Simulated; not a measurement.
# Ir(111) / 5.5 Å vacuum / Pd(111) under bias, part 2 of 2

Do two unlike metals across vacuum rectify? Test case: Ir(111) / 5.5 Å vacuum / Pd(111).

unnamed code; plane-wave DFT, LDA, PAW files; density and current solved under bias between two reservoirs (Landauer), atoms on ideal sites; PAW set soft_1.

So far. Step 2 (The bias sweep): The biased cycles converged, and the potential of a lead differs from one period to the next by at most 39 meV, within some hundredths of an eV as wanted.

## 4. The same junction, with changed settings

A repeat with a changed input, to see how far the result depends on it.

This step: plane-wave DFT, LDA, PAW files; density and current solved under bias between two reservoirs (Landauer), atoms on ideal sites; changed: output.current_voltage.fermi_cutoff = 24, output.current_voltage.kmesh = [9, 9]; PAW set soft_1.

Input file input.yaml:

```yaml
crystal:
  lattice:
    - [2.7148657757, 0.0, 0.0]
    - [-1.3574328878, 2.3511427296, 0.0]
    - [0.0, 0.0, 64.7180355265]
  atoms:
    - { symbol: Ir, position: [0.0, 0.0, 0.1081615031] }
    - { symbol: Ir, position: [0.3333333333, 0.6666666667, 0.1424128305] }
    - { symbol: Ir, position: [0.6666666667, 0.3333333333, 0.1766641579] }
    - { symbol: Ir, position: [0.0, 0.0, 0.2109154853] }
    - { symbol: Ir, position: [0.3333333333, 0.6666666667, 0.2451668127] }
    - { symbol: Ir, position: [0.6666666667, 0.3333333333, 0.2794181401] }
    - { symbol: Ir, position: [0.0, 0.0, 0.3136694675] }
    - { symbol: Ir, position: [0.3333333333, 0.6666666667, 0.3479207949] }
    - { symbol: Ir, position: [0.6666666667, 0.3333333333, 0.3821721223] }
    - { symbol: Ir, position: [0.0, 0.0, 0.4164234497] }
    - { symbol: Ir, position: [0.3333333333, 0.6666666667, 0.4506747771] }
    - { symbol: Pd, position: [0.0, 0.0, 0.5356588152] }
    - { symbol: Pd, position: [0.3333333333, 0.6666666667, 0.5712767834] }
    - { symbol: Pd, position: [0.6666666667, 0.3333333333, 0.6068947516] }
    - { symbol: Pd, position: [0.0, 0.0, 0.6425127197] }
    - { symbol: Pd, position: [0.3333333333, 0.6666666667, 0.6781306879] }
    - { symbol: Pd, position: [0.6666666667, 0.3333333333, 0.7137486561] }
    - { symbol: Pd, position: [0.0, 0.0, 0.7493666242] }
    - { symbol: Pd, position: [0.3333333333, 0.6666666667, 0.7849845924] }
    - { symbol: Pd, position: [0.6666666667, 0.3333333333, 0.8206025606] }
    - { symbol: Pd, position: [0.0, 0.0, 0.8562205287] }
    - { symbol: Pd, position: [0.3333333333, 0.6666666667, 0.8918384969] }
kpoints:
  mp_grid: { grid: [8, 8, 1] }
hamiltonian:
  xc: lda
  pseudopotentials: { kind: paw, paw: { folder: soft_1 }, xc_functional: pbe }
scf:
  occupations: { method: fermi_dirac, width: 0.1 }
  max_iter: 80
output:
  current_voltage:
    leads: [[4, 5], [15, 16]]
    bias: [0.3, -0.3, 0.6, -0.6]
    kmesh: [9, 9]
    de: 0.036
    electrode_ends: [10, 11]
    fermi_cutoff: 24
  write_potential: true
  write_density: true
  volumetric_format: npy
```

Launch:

```sh
$ dft run input.yaml --threads 4 --pin off --max-ram 15360MiB --backend cpu --events-out ev --progress --plain --runs-dir out
```

Numbers of over 12 decimals in the logs are rounded to 6 here.

Output:

```text
[...]
Crystal: 22 atoms, lattice volume = 413.098 Å³
Basis set: ecut = 420 eV, 8143 PW (Γ)
Bands: 231, of which v1, the nominal top of the filled ones, is band 193 counted from 1 (192 counted from 0)
Symmetry: 6 space group operations
[...]
k-points: 10 of 64 (time reversal used)
[...]
SCF iter   1: F=—  HF=-203672.291572 eV  |F-HF|=—  |Δ(HF+E_count)|=         —  Δρ=2.95e-1  dr2=5.65e4  ethr=3.10e-3  ⟨swp⟩=7.0  Hψ=8915  notcnv=0  defer=36
[...]
SCF iter  15: F=-203597.000382 eV  HF=-203597.000382 eV  |F-HF|=4.63e-8  |Δ(HF+E_count)|=  9.90e-10  Δρ=8.39e-7  dr2=4.74e-8  ethr=2.60e-11  ⟨swp⟩=12.1  Hψ=6752  notcnv=0
SCF 1 converged in 15 iterations: F = -203597.000382 eV  dr2 = 4.74e-8
[...]
bias +0 V, iteration  1: dr2 2.61e-1 eV, mean Fermi level 15.8459 eV
bias +0 V, iteration  2: dr2 4.83e-3 eV, mean Fermi level 15.8457 eV
bias +0 V, iteration  3: dr2 1.78e-3 eV, mean Fermi level 15.8481 eV
bias +0 V, iteration  4: dr2 2.38e-4 eV, mean Fermi level 15.8469 eV
bias +0 V, iteration  5: dr2 6.81e-5 eV, mean Fermi level 15.8470 eV
bias +0 V, iteration  6: dr2 1.71e-5 eV, mean Fermi level 15.8470 eV
bias +0 V, iteration  7: dr2 1.16e-6 eV, mean Fermi level 15.8470 eV
bias +0 V, iteration  8: dr2 4.12e-7 eV, mean Fermi level 15.8470 eV
bias +0 V, iteration  9: dr2 4.95e-8 eV, mean Fermi level 15.8470 eV
bias +0.3 V, iteration  1: dr2 7.36e2 eV, mean Fermi level 15.8764 eV
bias +0.3 V, iteration  2: dr2 8.82e1 eV, mean Fermi level 15.8570 eV
bias +0.3 V, iteration  3: dr2 3.70e-1 eV, mean Fermi level 15.8510 eV
bias +0.3 V, iteration  4: dr2 2.92e-3 eV, mean Fermi level 15.8501 eV
bias +0.3 V, iteration  5: dr2 1.92e-5 eV, mean Fermi level 15.8499 eV
bias +0.3 V, iteration  6: dr2 4.35e-6 eV, mean Fermi level 15.8499 eV
bias +0.3 V, iteration  7: dr2 2.69e-7 eV, mean Fermi level 15.8498 eV
bias +0.3 V, iteration  8: dr2 1.43e-7 eV, mean Fermi level 15.8499 eV
bias +0.3 V, iteration  9: dr2 1.98e-8 eV, mean Fermi level 15.8498 eV
bias -0.3 V, iteration  1: dr2 1.81e-3 eV, mean Fermi level 15.8442 eV
bias -0.3 V, iteration  2: dr2 3.87e-4 eV, mean Fermi level 15.8450 eV
bias -0.3 V, iteration  3: dr2 6.53e-6 eV, mean Fermi level 15.8452 eV
bias -0.3 V, iteration  4: dr2 3.38e-6 eV, mean Fermi level 15.8453 eV
bias -0.3 V, iteration  5: dr2 3.67e-7 eV, mean Fermi level 15.8453 eV
bias -0.3 V, iteration  6: dr2 7.08e-8 eV, mean Fermi level 15.8453 eV
bias +0.6 V, iteration  1: dr2 4.04e-3 eV, mean Fermi level 15.8506 eV
bias +0.6 V, iteration  2: dr2 1.71e-4 eV, mean Fermi level 15.8509 eV
bias +0.6 V, iteration  3: dr2 1.66e-5 eV, mean Fermi level 15.8512 eV
bias +0.6 V, iteration  4: dr2 1.68e-6 eV, mean Fermi level 15.8512 eV
bias +0.6 V, iteration  5: dr2 1.81e-7 eV, mean Fermi level 15.8512 eV
bias +0.6 V, iteration  6: dr2 1.42e-8 eV, mean Fermi level 15.8512 eV
bias -0.6 V, iteration  1: dr2 5.98e-3 eV, mean Fermi level 15.8428 eV
bias -0.6 V, iteration  2: dr2 1.64e-3 eV, mean Fermi level 15.8438 eV
bias -0.6 V, iteration  3: dr2 4.54e-5 eV, mean Fermi level 15.8440 eV
bias -0.6 V, iteration  4: dr2 1.52e-5 eV, mean Fermi level 15.8441 eV
bias -0.6 V, iteration  5: dr2 1.72e-6 eV, mean Fermi level 15.8441 eV
bias -0.6 V, iteration  6: dr2 3.06e-7 eV, mean Fermi level 15.8441 eV
bias -0.6 V, iteration  7: dr2 9.60e-8 eV, mean Fermi level 15.8441 eV
transmission: 47 of 468 steps passed
transmission: 95 of 468 steps passed
[...]
transmission: 468 of 468 steps passed
[...]
SCF converged after 15 iterations
Free energy (F): -203597.000382 eV
[...]
Internal energy: -203595.856517 eV  (E = F + TS)
E sigma→0 (E₀):  -203596.428450 eV
Entropy (-TS):   -1.143864 eV (-51.994 meV/atom)
Fermi energy:    15.842951 eV
[...]
--- Band table (eV; the first three rows and the last of 10) ---
  k-point 0: bands = [... 189 lower, 14.7987, 14.8109, 14.8109, 14.9256, 14.9800, 14.9800, 15.0825, 15.0825, ... 34 higher]
  k-point 1: bands = [... 189 lower, 14.6847, 14.7218, 14.7664, 14.8221, 14.8250, 14.9133, 14.9668, 14.9860, ... 34 higher]
  k-point 2: bands = [... 189 lower, 14.8227, 14.8847, 14.9327, 15.0414, 15.0711, 15.1869, 15.2388, 15.2680, ... 34 higher]
  k-point 9: bands = [... 189 lower, 15.9415, 15.9642, 16.1741, 16.2586, 16.3520, 16.5150, 16.5230, 16.6748, ... 34 higher]
--- Current–voltage curve ---
[...]
electrodes : end at 29.17 and 34.67 Å
  density    : 257 bands, filled at a thermal energy of 1.000e-1 eV; current at 300 K
[...]
+0      0.0000e0                   -             0.0000e0        0.0000e0     +0.000            0.00e0           38.8   9
      +0.3     2.7331e-7                   -            2.7211e-7      9.2267e-12     +0.298           3.38e-3           39.2   9
      -0.3    -3.5378e-7                   -           -3.5358e-7      1.0970e-10     -0.298          -3.68e-3           39.0   6
[...]
-0.6    -7.0723e-7                   -           -7.0587e-7       2.5299e-9     -0.596          -7.57e-3           39.1   7
  At 0 V the conductance is 9.4865e-7 S, 1.4862e13 S/m².
```

Elapsed: 4 min, on 4 threads of AMD EPYC 9R14 (Zen 4), shared host; peak memory 2.6 GiB.

Residual by cycle:

cycle, log10 residual and a bar from the least value:
```
        1        4.8 ##############################
        2        3.3 ##########################
        4        0.7 ####################
        5        0.0 ##################
        6       -0.7 #################
        7       -1.0 ################
        9       -2.0 #############
       10       -3.1 ###########
       11       -4.6 #######
       12       -5.4 #####
       14       -7.0 #
       15       -7.3
```

The run finished with changed settings (output.current_voltage.fermi_cutoff = 24 and output.current_voltage.kmesh = [9, 9]); it serves as a test.

The two runs compared:

```csv
quantity,this run,sound run,difference
conductance at 0 V (S/m²),1.486e13,1.582e13,-9.5e11
conductance at 0 V per cell (G₀),0.012244,0.013030,-7.9e-4
current at 0.3 V (A),2.733e-7,3.037e-7,-3.0e-8
current at -0.3 V (A),-3.538e-7,-3.734e-7,2.0e-8
current at 0.6 V (A),6.357e-7,7.056e-7,-7.0e-8
current at -0.6 V (A),-7.072e-7,-8.145e-7,1.1e-7
"I/V at the lowest positive bias, per cell (G₀)",0.011758,0.013065,-0.00131
```

The two runs differ clearly in the current at 0.3 V: 2.7e-7 A against 3.0e-7 A.

## 5. Results

| Quantity | Value |
| --- | --- |
| conductance at 0 V | 1.6e13 S/m² |
| current density at -0.6 V | -1.28e13 A/m² |
| current density at -0.3 V | -5.85e12 A/m² |
| current density at 0.3 V | 4.76e12 A/m² |
| current density at 0.6 V | 1.11e13 A/m² |
| voltage drop at 0.6 V | 0.596 V |

In words: The junction passes 1.1e13 A/m² at 0.6 V and has a conductance of 1.6e13 S/m² at 0 V. With 0.013 G0 per surface cell the junction is in the tunnelling regime. 99.3 % of the bias falls between the cuts in the two leads at 0.6 V, the rest at the reservoirs. From 0.3 to 0.6 V in size, I/V changes by a factor of 1.2 on the positive branch (superlinear) and 1.1 on the negative one (near linear). At ±0.6 V the current is 1.2 times larger when the upper lead has the higher Fermi level, and the half mesh gives the same sense (1.1). On every other k-point the current differs by up to 13 % (at -0.6 V), so the mesh isn't converged. Spin-orbit coupling is left out, which matters for Ir. Pd(111) is compressed by 1.3 % in plane to fit Ir(111), at its own atomic volume.

[Logs are printed without paths, hosts, clocks, repeated set-up lines and the standing remarks that a program may print on its own settings, such as how far it seeks lower states.]

[Hosts, paths, dates, database ids (printed as entryN), source tags and the programs' standing remarks are cut or masked in the printed files.]
